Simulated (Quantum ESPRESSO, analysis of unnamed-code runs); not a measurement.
Entries from a set of simulations; values are calculated unless marked as measured.

### Vibrations at Be_B in BAs (F-43m) from displaced atoms (Quantum ESPRESSO)

The cell holds 64 atoms: 31 B, 32 As and 1 Be. Cell: a = 9.639 Å, b = 9.639 Å, c = 9.639 Å, α = 90.0°, β = 90.0°, γ = 90.0°. It derives from BAs. Nearest the centre at fractional (0.500, 0.500, 0.500): Be57 at 0.00 Å, As46 at 2.14 Å, As53 at 2.15 Å, As8 at 2.15 Å, As31 at 2.15 Å, B44 at 3.43 Å, B59 at 3.43 Å, B60 at 3.43 Å. The cell carries charge −1.

```
method               : Quantum ESPRESSO plane-wave DFT, PBE, GBRV 1.5 PBE potentials; relaxation of all atoms of a defect supercell at fixed charge in a uniform background (and 2 further levels or steps)
program              : Quantum ESPRESSO 7.5 and analysis of the unnamed code runs 0.2.0
settings of one run  : cutoff 612.256 eV, 137 bands, valence As: 5.0, B: 3.0, Be: 4.0 e, potential kinds As: us, B: us, Be: us
cost                 : 31 runs, 23 min in all on 4 MPI ranks of Arm Neoverse V2, shared host (the runs of this entry)
notes                : The cell carries charge −1 in a uniform background. Limits: harmonic modes at zero temperature, one cell at the zone centre, and PBE’s own bond lengths, which move frequencies by a few per cent; hydrogen in a bridge or a short hydrogen bond is strongly anharmonic, and modes on the outer displaced atoms depend on the cut.
atoms displaced      : 5
highest modes        : 658 (3 modes), 263 (2 modes), 261 (4 modes), 248 (3 modes) cm⁻¹
highest mode lies on : Be57, share 0.94
```

The highest mode lies at 658 cm⁻¹, with a share of 0.94 on Be57. In the relaxed cell the nearest neighbours of Be57 are As46 at 2.15 Å, As31 at 2.15 Å and As53 at 2.15 Å.

[Logs are printed without paths, hosts, clocks, repeated set-up lines and the standing remarks that a program may print on its own settings, such as how far it seeks lower states.]

[Hosts, paths, dates, database ids (printed as entryN), source tags and the programs' standing remarks are cut or masked in the printed files.]
